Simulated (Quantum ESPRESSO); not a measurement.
# Simulated XPS, UPS and emission spectra of CsSnI3, part 3 of 17

Wanted: projected DOS of CsSnI3, weighted into photoemission and X-ray emission spectra, at several levels of theory.

Quantum ESPRESSO 7.5; DFT, PBE, plane waves, ultrasoft GBRV pseudopotentials, scalar-relativistic (the session's first sound run).

So far. Step 2 (The base run: self-consistent run): At this level the gap is 0.30 eV on the k-mesh of the self-consistent run, which can miss the band edges.

The database entry behind the starting cell lists a temperature of 500 K, so it need not match the best structure at ambient conditions.

### 4. Projected DOS and spectra

projwfc.x splits the states by atom and shell, which the spectra need, since each shell has its own cross section.

Contents of projwfc.in:

```
&projwfc
  prefix = 'pes'
  outdir = './tmp'
  filpdos = 'pes'
  ngauss = 0
  degauss = 0.00735
  DeltaE = 0.05
  Emin = -31.58
  Emax = 16.42
/
```

Command:

```bash
OMP_NUM_THREADS=1 mpirun -n 4 projwfc.x -nk 4 -in projwfc.in > projwfc.out
```

The log of the run:

```text
[banner, memory and clock lines left out]
Program PROJWFC v.7.5 starts

          URL

     ./tmp/pes.save/

     IMPORTANT: XC functional enforced from input :
     Exchange-correlation= PBE
                           (   1   4   3   4   0   0   0)
     Any further DFT definition will be discarded
     Please, verify this is what you really want

     G-vector sticks info

     Check: negative core charge=   -0.000003

     Gaussian broadening (read from input): ngauss,degauss=   0    0.007350

     Calling projwave ....

  Problem Sizes
  natomwfc =           34
  nbnd     =           36
  nkstot   =           20
  npwx     =         6931
  nkb      =           90

     Atomic states used for projection
     (read from pseudopotential files):

     state #   1: atom   1 (Cs ), wfc  1 (l=0 m= 1)
     state #   2: atom   1 (Cs ), wfc  2 (l=1 m= 1)
     state #   3: atom   1 (Cs ), wfc  2 (l=1 m= 2)
     state #   4: atom   1 (Cs ), wfc  2 (l=1 m= 3)
     state #   5: atom   1 (Cs ), wfc  3 (l=2 m= 1)
     state #   6: atom   1 (Cs ), wfc  3 (l=2 m= 2)
     state #   7: atom   1 (Cs ), wfc  3 (l=2 m= 3)
     state #   8: atom   1 (Cs ), wfc  3 (l=2 m= 4)
     state #   9: atom   1 (Cs ), wfc  3 (l=2 m= 5)
     state #  10: atom   1 (Cs ), wfc  4 (l=0 m= 1)
     state #  11: atom   1 (Cs ), wfc  5 (l=1 m= 1)
     state #  12: atom   1 (Cs ), wfc  5 (l=1 m= 2)
     state #  13: atom   1 (Cs ), wfc  5 (l=1 m= 3)
     state #  14: atom   2 (I  ), wfc  1 (l=0 m= 1)
     state #  15: atom   2 (I  ), wfc  2 (l=1 m= 1)
     state #  16: atom   2 (I  ), wfc  2 (l=1 m= 2)
     state #  17: atom   2 (I  ), wfc  2 (l=1 m= 3)
     state #  18: atom   3 (I  ), wfc  1 (l=0 m= 1)
     state #  19: atom   3 (I  ), wfc  2 (l=1 m= 1)
     state #  20: atom   3 (I  ), wfc  2 (l=1 m= 2)
     state #  21: atom   3 (I  ), wfc  2 (l=1 m= 3)
     state #  22: atom   4 (I  ), wfc  1 (l=0 m= 1)
     state #  23: atom   4 (I  ), wfc  2 (l=1 m= 1)
     state #  24: atom   4 (I  ), wfc  2 (l=1 m= 2)
     state #  25: atom   4 (I  ), wfc  2 (l=1 m= 3)
     state #  26: atom   5 (Sn ), wfc  1 (l=2 m= 1)
     state #  27: atom   5 (Sn ), wfc  1 (l=2 m= 2)
     state #  28: atom   5 (Sn ), wfc  1 (l=2 m= 3)
     state #  29: atom   5 (Sn ), wfc  1 (l=2 m= 4)
     state #  30: atom   5 (Sn ), wfc  1 (l=2 m= 5)
     state #  31: atom   5 (Sn ), wfc  2 (l=0 m= 1)
     state #  32: atom   5 (Sn ), wfc  3 (l=1 m= 1)
     state #  33: atom   5 (Sn ), wfc  3 (l=1 m= 2)
     state #  34: atom   5 (Sn ), wfc  3 (l=1 m= 3)

 k =   0.0000000000  0.0000000000  0.0000000000
==== e(   1) =   -18.04418 eV ====
     psi = 0.999*[#   1]
    |psi|^2 = 1.000
==== e(   2) =   -17.87122 eV ====
     psi = 0.499*[#  26]+0.499*[#  29]
    |psi|^2 = 1.000
==== e(   3) =   -17.87122 eV ====
     psi = 0.499*[#  26]+0.499*[#  29]
    |psi|^2 = 1.000
==== e(   4) =   -17.85230 eV ====
     psi = 0.332*[#  27]+0.332*[#  28]+0.332*[#  30]
    |psi|^2 = 1.000
==== e(   5) =   -17.85230 eV ====
     psi = 0.332*[#  27]+0.332*[#  28]+0.332*[#  30]
    |psi|^2 = 1.000
==== e(   6) =   -17.85230 eV ====
     psi = 0.332*[#  27]+0.332*[#  28]+0.332*[#  30]
    |psi|^2 = 1.000
==== e(   7) =    -9.00833 eV ====
     psi = 0.254*[#  14]+0.254*[#  18]+0.254*[#  22]+0.153*[#  10]+0.084*[#  31]

    |psi|^2 = 0.999
==== e(   8) =    -8.28429 eV ====
     psi = 0.310*[#  14]+0.310*[#  18]+0.310*[#  22]+0.034*[#   5]+0.034*[#   8]

    |psi|^2 = 0.999
==== e(   9) =    -8.28429 eV ====
     psi = 0.310*[#  14]+0.310*[#  18]+0.310*[#  22]+0.034*[#   5]+0.034*[#   8]

    |psi|^2 = 0.999
==== e(  10) =    -4.83473 eV ====
     psi = 0.328*[#   2]+0.328*[#   3]+0.328*[#   4]+0.002*[#  11]+0.002*[#  12]
          +0.002*[#  13]+0.001*[#  16]+0.001*[#  17]+0.001*[#  19]+0.001*[#  20]
          +0.001*[#  23]+0.001*[#  25]
    |psi|^2 = 1.000
==== e(  11) =    -4.83473 eV ====
     psi = 0.328*[#   2]+0.328*[#   3]+0.328*[#   4]+0.002*[#  11]+0.002*[#  12]
          +0.002*[#  13]+0.001*[#  16]+0.001*[#  17]+0.001*[#  19]+0.001*[#  20]
          +0.001*[#  23]+0.001*[#  25]
    |psi|^2 = 1.000
==== e(  12) =    -4.83473 eV ====
     psi = 0.328*[#   2]+0.328*[#   3]+0.328*[#   4]+0.002*[#  11]+0.002*[#  12]
          +0.002*[#  13]+0.001*[#  16]+0.001*[#  17]+0.001*[#  19]+0.001*[#  20]
          +0.001*[#  23]+0.001*[#  25]
    |psi|^2 = 1.000
==== e(  13) =    -1.97841 eV ====
     psi = 0.895*[#  31]+0.033*[#  14]+0.033*[#  18]+0.033*[#  22]
    |psi|^2 = 0.994
==== e(  14) =    -0.45170 eV ====
     psi = 0.172*[#  15]+0.172*[#  21]+0.172*[#  24]+0.099*[#  32]+0.099*[#  33]
          +0.099*[#  34]+0.022*[#  16]+0.022*[#  17]+0.022*[#  19]+0.022*[#  20]
          +0.022*[#  23]+0.022*[#  25]+0.017*[#  11]+0.017*[#  12]+0.017*[#  13]
          +0.001*[#   2]+0.001*[#   3]+0.001*[#   4]
    |psi|^2 = 0.999
==== e(  15) =    -0.45170 eV ====
     psi = 0.172*[#  15]+0.172*[#  21]+0.172*[#  24]+0.099*[#  32]+0.099*[#  33]
          +0.099*[#  34]+0.022*[#  16]+0.022*[#  17]+0.022*[#  19]+0.022*[#  20]
          +0.022*[#  23]+0.022*[#  25]+0.017*[#  11]+0.017*[#  12]+0.017*[#  13]
          +0.001*[#   2]+0.001*[#   3]+0.001*[#   4]
    |psi|^2 = 0.999
==== e(  16) =    -0.45170 eV ====
     psi = 0.172*[#  15]+0.172*[#  21]+0.172*[#  24]+0.099*[#  32]+0.099*[#  33]
          +0.099*[#  34]+0.022*[#  16]+0.022*[#  17]+0.022*[#  19]+0.022*[#  20]
          +0.022*[#  23]+0.022*[#  25]+0.017*[#  11]+0.017*[#  12]+0.017*[#  13]
          +0.001*[#   2]+0.001*[#   3]+0.001*[#   4]
    |psi|^2 = 0.999
[...]
psi = 0.166*[#  16]+0.166*[#  17]+0.166*[#  19]+0.166*[#  20]+0.166*[#  23]
          +0.166*[#  25]
[...]
psi = 0.166*[#  16]+0.166*[#  17]+0.166*[#  19]+0.166*[#  20]+0.166*[#  23]
          +0.166*[#  25]
[...]
psi = 0.166*[#  16]+0.166*[#  17]+0.166*[#  19]+0.166*[#  20]+0.166*[#  23]
          +0.166*[#  25]
[...]
psi = 0.131*[#  16]+0.131*[#  17]+0.131*[#  19]+0.131*[#  20]+0.131*[#  23]
          +0.131*[#  25]+0.055*[#  15]+0.055*[#  21]+0.055*[#  24]+0.008*[#  11]
          +0.008*[#  12]+0.008*[#  13]+0.005*[#  32]+0.005*[#  33]+0.005*[#  34]
          +0.001*[#   2]+0.001*[#   3]+0.001*[#   4]
[...]
psi = 0.131*[#  16]+0.131*[#  17]+0.131*[#  19]+0.131*[#  20]+0.131*[#  23]
          +0.131*[#  25]+0.055*[#  15]+0.055*[#  21]+0.055*[#  24]+0.008*[#  11]
          +0.008*[#  12]+0.008*[#  13]+0.005*[#  32]+0.005*[#  33]+0.005*[#  34]
          +0.001*[#   2]+0.001*[#   3]+0.001*[#   4]
[...]
psi = 0.131*[#  16]+0.131*[#  17]+0.131*[#  19]+0.131*[#  20]+0.131*[#  23]
[...]
+0.002*[#  13]
[...]
+0.023*[#   8]+0.019*[#  32]+0.019*[#  33]+0.019*[#  34]
[...]
+0.001*[#  22]+0.001*[#  31]
[...]
+0.156*[#  25]+0.018*[#  11]+0.018*[#  12]+0.018*[#  13]
[...]
+0.156*[#  25]+0.018*[#  11]+0.018*[#  12]+0.018*[#  13]
[...]
psi = 0.254*[#  15]+0.254*[#  21]+0.254*[#  24]+0.216*[#  31]
[...]
+0.023*[#  23]+0.023*[#  25]
[...]
+0.013*[#  23]+0.013*[#  25]
[...]
+0.004*[#  22]+0.001*[#  15]+0.001*[#  21]+0.001*[#  24]
[...]
k =   0.0000000000  0.1666666667  0.1666666667
[...]
psi = 0.998*[#   1]
[...]
psi = 0.499*[#  26]+0.499*[#  29]
[...]
psi = 0.499*[#  26]+0.499*[#  29]
[...]
+0.003*[#  34]+0.001*[#   6]+0.001*[#   7]+0.001*[#   9]
[...]
+0.160*[#  25]+0.013*[#   6]+0.013*[#   7]+0.013*[#   9]
[...]
+0.004*[#   7]+0.004*[#   9]+0.002*[#   5]+0.002*[#   8]
[...]
+0.005*[#  19]+0.005*[#  20]+0.005*[#  23]+0.005*[#  25]
[...]
+0.071*[#  24]+0.053*[#   6]+0.053*[#   7]+0.053*[#   9]
[...]
k =   0.0000000000  0.1666666667  0.3333333333
[...]
psi = 0.997*[#   1]
[...]
psi = 0.499*[#  26]+0.499*[#  29]
[...]
psi = 0.499*[#  26]+0.499*[#  29]
[...]
k =   0.0000000000  0.1666666667 -0.5000000000
[...]
psi = 0.997*[#   1]
[...]
psi = 0.499*[#  26]+0.499*[#  29]
[...]
psi = 0.499*[#  26]+0.499*[#  29]
[...]
k =   0.0000000000  0.3333333333  0.3333333333
[...]
psi = 0.997*[#   1]
[...]
psi = 0.332*[#  27]+0.332*[#  28]+0.332*[#  30]+0.001*[#  10]
[...]
k =   0.0000000000  0.3333333333 -0.5000000000
[...]
psi = 0.997*[#   1]
[...]
psi = 0.332*[#  27]+0.332*[#  28]+0.332*[#  30]+0.001*[#  10]
[...]
k =   0.0000000000 -0.5000000000 -0.5000000000
[...]
psi = 0.997*[#   1]
[...]
psi = 0.499*[#  26]+0.499*[#  29]
[...]
psi = 0.499*[#  26]+0.499*[#  29]
[...]
psi = 0.333*[#  27]+0.333*[#  28]+0.333*[#  30]+0.002*[#  10]
[...]
k =   0.1666666667  0.1666666667  0.1666666667
[...]
psi = 0.998*[#   1]
[...]
psi = 0.499*[#  26]+0.499*[#  29]
[...]
psi = 0.499*[#  26]+0.499*[#  29]
[...]
psi = 0.332*[#  27]+0.332*[#  28]+0.332*[#  30]
[...]
psi = 0.332*[#  27]+0.332*[#  28]+0.332*[#  30]
[...]
psi = 0.333*[#  27]+0.333*[#  28]+0.333*[#  30]
[...]
+0.022*[#  31]+0.017*[#  11]+0.017*[#  12]+0.017*[#  13]
[...]
+0.016*[#  21]+0.016*[#  24]+0.006*[#  31]+0.003*[#  10]
[...]
+0.007*[#  25]+0.004*[#  11]+0.004*[#  12]+0.004*[#  13]
[...]
+0.002*[#  14]+0.002*[#  18]+0.002*[#  22]
[...]
k =   0.1666666667  0.1666666667  0.3333333333
[...]
psi = 0.997*[#   1]
[...]
psi = 0.499*[#  26]+0.499*[#  29]
[...]
psi = 0.499*[#  26]+0.499*[#  29]
[...]
psi = 0.332*[#  27]+0.332*[#  28]+0.332*[#  30]
[...]
psi = 0.333*[#  27]+0.333*[#  28]+0.333*[#  30]
[...]
+0.005*[#  34]+0.003*[#  11]+0.003*[#  12]+0.003*[#  13]
[...]
+0.001*[#  25]
[...]
psi = 0.331*[#   2]+0.331*[#   3]+0.331*[#   4]
[...]
+0.004*[#   6]+0.004*[#   7]+0.004*[#   9]
[...]
+0.004*[#  22]
[...]
+0.005*[#  18]+0.005*[#  22]
[...]
+0.006*[#  34]+0.001*[#  10]
[...]
+0.002*[#  14]+0.002*[#  18]+0.002*[#  22]
[...]
+0.001*[#  12]+0.001*[#  13]
[...]
+0.005*[#  20]+0.005*[#  23]+0.005*[#  25]
[...]
+0.001*[#  19]+0.001*[#  20]+0.001*[#  23]+0.001*[#  25]
[...]
+0.004*[#  10]+0.002*[#  14]+0.002*[#  18]+0.002*[#  22]
[...]
+0.002*[#  22]
[...]
+0.010*[#  33]+0.010*[#  34]
[...]
+0.002*[#   8]
[...]
+0.003*[#  21]+0.003*[#  24]
[...]
+0.002*[#  32]+0.002*[#  33]+0.002*[#  34]
[...]
k =   0.1666666667  0.1666666667 -0.5000000000
[...]
psi = 0.997*[#   1]
[...]
psi = 0.499*[#  26]+0.499*[#  29]
[...]
psi = 0.499*[#  26]+0.499*[#  29]
[...]
+0.002*[#  13]
[...]
psi = 0.332*[#  27]+0.332*[#  28]+0.332*[#  30]
[...]
psi = 0.333*[#  27]+0.333*[#  28]+0.333*[#  30]
[...]
+0.002*[#  24]
[...]
+0.014*[#   9]+0.005*[#  32]+0.005*[#  33]+0.005*[#  34]
[...]
+0.001*[#  25]
[...]
+0.001*[#  22]+0.001*[#  31]
    |psi|^2 = 1.000
==== e(  12) =    -4.82432 eV ====
     psi = 0.330*[#   2]+0.330*[#   3]+0.330*[#   4]+0.001*[#  11]+0.001*[#  12]
          +0.001*[#  13]
    |psi|^2 = 1.000
==== e(  13) =    -3.31418 eV ====
     psi = 0.624*[#  31]+0.093*[#  15]+0.093*[#  21]+0.093*[#  24]+0.021*[#  14]
[...]
+0.004*[#   6]+0.004*[#   7]+0.004*[#   9]
    |psi|^2 = 0.998
==== e(  14) =     0.04315 eV ====
     psi = 0.200*[#  15]+0.200*[#  21]+0.200*[#  24]+0.091*[#  32]+0.091*[#  33]
[...]
+0.004*[#  14]+0.004*[#  18]+0.004*[#  22]
    |psi|^2 = 0.998
==== e(  15) =     0.26430 eV ====
     psi = 0.177*[#  15]+0.177*[#  21]+0.177*[#  24]+0.085*[#  32]+0.085*[#  33]
[...]
+0.019*[#  20]+0.019*[#  23]+0.019*[#  25]+0.009*[#   6]+0.009*[#   7]
          +0.009*[#   9]+0.005*[#  11]+0.005*[#  12]+0.005*[#  13]+0.005*[#  14]
          +0.005*[#  18]+0.005*[#  22]
    |psi|^2 = 0.998
==== e(  16) =     1.04728 eV ====
     psi = 0.135*[#  16]+0.135*[#  17]+0.135*[#  19]+0.135*[#  20]+0.135*[#  23]
          +0.135*[#  25]+0.105*[#  10]+0.010*[#  32]+0.010*[#  33]+0.010*[#  34]
          +0.007*[#   5]+0.007*[#   8]+0.006*[#  14]+0.006*[#  18]+0.006*[#  22]
          +0.005*[#   6]+0.005*[#   7]+0.005*[#   9]+0.002*[#  11]+0.002*[#  12]
          +0.002*[#  13]+0.001*[#   1]
    |psi|^2 = 0.998
==== e(  17) =     1.33652 eV ====
     psi = 0.140*[#  16]+0.140*[#  17]+0.140*[#  19]+0.140*[#  20]+0.140*[#  23]
          +0.140*[#  25]+0.035*[#   5]+0.035*[#   8]+0.026*[#  11]+0.026*[#  12]
          +0.026*[#  13]+0.002*[#   2]+0.002*[#   3]+0.002*[#   4]
    |psi|^2 = 0.996
==== e(  18) =     1.69311 eV ====
     psi = 0.122*[#  16]+0.122*[#  17]+0.122*[#  19]+0.122*[#  20]+0.122*[#  23]
          +0.122*[#  25]+0.052*[#  15]+0.052*[#  21]+0.052*[#  24]+0.018*[#   6]
          +0.018*[#   7]+0.018*[#   9]+0.011*[#  11]+0.011*[#  12]+0.011*[#  13]
          +0.005*[#  32]+0.005*[#  33]+0.005*[#  34]
    |psi|^2 = 0.997
==== e(  19) =     1.90241 eV ====
     psi = 0.148*[#  16]+0.148*[#  17]+0.148*[#  19]+0.148*[#  20]+0.148*[#  23]
          +0.148*[#  25]+0.012*[#   6]+0.012*[#   7]+0.012*[#   9]+0.011*[#
```

It took 1.6 s on 4 MPI ranks of Arm Neoverse V2, shared host.

This step gave:

```yaml
zero_of_energy: valence-band maximum
gap_from_the_dos_mesh: 0.301 eV
share_of_occupied_states_in_no_projected_shell: 0.0019 of the occupied states in the window
```

The DOS has structure finer than the step of the table below, so its rows give means over 1 eV, whole bins alone (the curve runs from -22.6 to 5.80 eV). Peaks (eV: height): total -22.1: 45.9, -12.7: 14.6, -9.1: 31.2, -2.3: 13.9; I 5p -4.1: 3.51, -3.3: 8.32, -2.3: 12.6; Cs 5p -9.1: 30.9; I 5s -12.7: 12.8; Sn 5p -4.1: 1.42, 0.8: 1.64, 1.9: 2.89, 3.2: 1.95.

The DOS by E, zero at the valence-band maximum; means over each step; 7 of 11 lines; values in states/eV/cell:

```
E (eV)   total     I 5p    Cs 5p     I 5s    Sn 5p    Sn 5s    Cs 5d
   -22    12.0  0.00764        0  0.00294   1.0e-4   7.2e-6  0.00979
   -21       0        0        0        0        0        0        0
   -20       0        0        0        0        0        0        0
   -19       0        0        0        0        0        0        0
   -18       0        0        0        0        0        0        0
   -17       0        0        0        0        0        0        0
   -16       0        0        0        0        0        0        0
   -15       0        0        0        0        0        0        0
   -14  1.3e-4        0        0   1.0e-4        0   1.0e-5        0
   -13    5.83  0.00822  0.00536     4.88    0.156   0.0813    0.287
   -12   0.165   2.7e-5        0    0.155  0.00152   2.9e-5  0.00666
   -11       0        0        0        0        0        0        0
   -10       0        0        0        0        0        0        0
    -9    6.01   0.0351     5.94  0.00730   7.7e-4  0.00878  0.00922
    -8    1.14    0.356   2.6e-4   0.0570   0.0156    0.700   0.0131
    -7   0.825    0.184        0   0.0624   0.0158    0.549  0.00632
    -6  0.0171   9.1e-4        0  0.00161   1.4e-4   0.0143        0
    -5   0.852    0.548        0   1.4e-4    0.261        0   0.0264
    -4    2.32     1.53        0   0.0311    0.594   0.0593   0.0520
    -3    6.70     5.55        0   0.0571    0.274   0.0503    0.300
    -2    7.39     6.66        0   0.0203    0.194    0.201    0.180
    -1   0.708    0.427        0  0.00480   0.0696    0.190  0.00201
     0   0.175   0.0188        0   0.0125    0.126  0.00851  0.00438
     1    1.04   0.0935        0   0.0554    0.839  0.00105   0.0112
     2    1.86    0.373        0   0.0777     1.19   0.0597   0.0288
     3    2.76    0.420        0    0.149    0.774   0.0369    0.470
     4    7.56    0.668        0    0.251    0.884   0.0118     3.51
     5    6.20    0.481        0   0.0628    0.316  0.00142     3.07
```

Sums over each group's atoms; a table of it gives point samples, which can step over narrow peaks. The DOS of the group by E, zero at the valence-band maximum; 7 of 10 lines; values in states/eV:

```
E (eV)  I2: I 5p  Cs1: Cs 5p  I2: I 5s  Sn5: Sn 5p  Sn5: Sn 5s  Cs1: Cs 5d  Cs1: Cs 6p
   -22   0.00770      2.5e-5   0.00391      6.0e-5      8.5e-6      0.0132      0.0184
   -20         0           0         0           0           0           0           0
   -18         0           0         0           0           0           0           0
   -16         0           0         0           0           0           0           0
   -14         0           0         0           0           0           0           0
   -12         0           0         0           0           0           0           0
   -10         0           0         0           0           0           0           0
    -8     0.405      3.3e-4    0.0583      0.0164       0.763      0.0146      2.7e-4
    -6         0           0    5.2e-4           0     0.00466           0           0
    -4      1.84           0    0.0439       0.753       0.124      0.0632      0.0341
    -2      7.73           0    0.0175       0.163       0.207       0.143      0.0406
     0    0.0172           0    1.4e-4     0.00125      0.0112      6.6e-5           0
     2     0.481           0    0.0832        1.56      0.0853      0.0300     0.00991
     4     0.667           0     0.277       0.959     0.00886        3.78       0.536
```

Simulated valence spectra by photon energy, shown to 13 eV, since a deeper line would dwarf them at some energies; the 100 % can be that line's tail at the edge; this run's widths, added to any smearing of the DOS itself: Gaussian 0.3 eV, Lorentzian 0.05 eV plus 0.08 an eV of depth. Intensity against binding energy, zero at the valence-band maximum; values in % of the maximum within 13 eV:

```
binding energy (eV)  21.2 eV  40.8 eV  400 eV  1486.7 eV  5414.7 eV
               -1.0    0.698     1.09    1.40       1.12      0.968
               -0.5    0.918     1.35    1.68       1.38       1.23
                0.0     1.45     1.97    2.40       2.08       1.97
                0.5     3.18     3.99    4.89       4.48       4.56
                1.0     7.69     9.22    11.1       10.6       11.1
                1.5     19.3     21.9    24.4       23.8       24.6
                2.0     72.2     77.9    79.1       78.9       79.3
                2.5     82.0     88.7    88.4       88.2       87.9
                3.0     50.0     54.7    55.3       54.8       54.7
                3.5     35.0     38.7    40.2       39.6       39.8
                4.0     22.6     25.5    27.4       26.7       26.7
                4.5     19.9     22.4    23.7       23.1       22.9
                5.0     7.33     8.56    9.42       8.88       8.69
                5.5     3.46     4.32    5.22       4.63       4.54
                6.0     3.11     4.00    5.23       4.56       4.64
                6.5     3.86     5.09    7.42       6.53       7.16
                7.0     6.06     8.05    12.7       11.4       13.1
                7.5     9.83     12.3    18.5       16.9       19.6
                8.0     15.8     16.9    21.1       19.8       22.1
                8.5     36.2     33.1    32.0       31.7       33.4
                9.0     95.1     82.8    73.2       74.4       77.5
                9.5     59.1     52.0    46.8       47.2       49.0
               10.0     19.3     18.2    18.4       17.6       18.2
               10.5     8.57     9.37    11.5       10.3       10.8
               11.0     4.79     6.60    10.6       8.98       9.88
               11.5        -     6.02    13.1       11.0       13.0
               12.0        -     7.43    22.3       18.9       24.1
               12.5        -     11.6    43.2       37.2       49.7
```

(Part 3 of 17 ends here.)

[Logs are printed without paths, hosts, clocks, repeated set-up lines and the standing remarks that a program may print on its own settings, such as how far it seeks lower states.]

[Hosts, paths, dates, database ids (printed as entryN), source tags and the programs' standing remarks are cut or masked in the printed files.]

[Maps of the electrostatic potential energy from the unnamed code leave out the sawtooth potential of an applied field or a dipole correction, so their vacuum need not be flat; work functions include it.]

[Peak lists hold at most the 14 tallest peaks of each spectrum; further lines can be left out.]
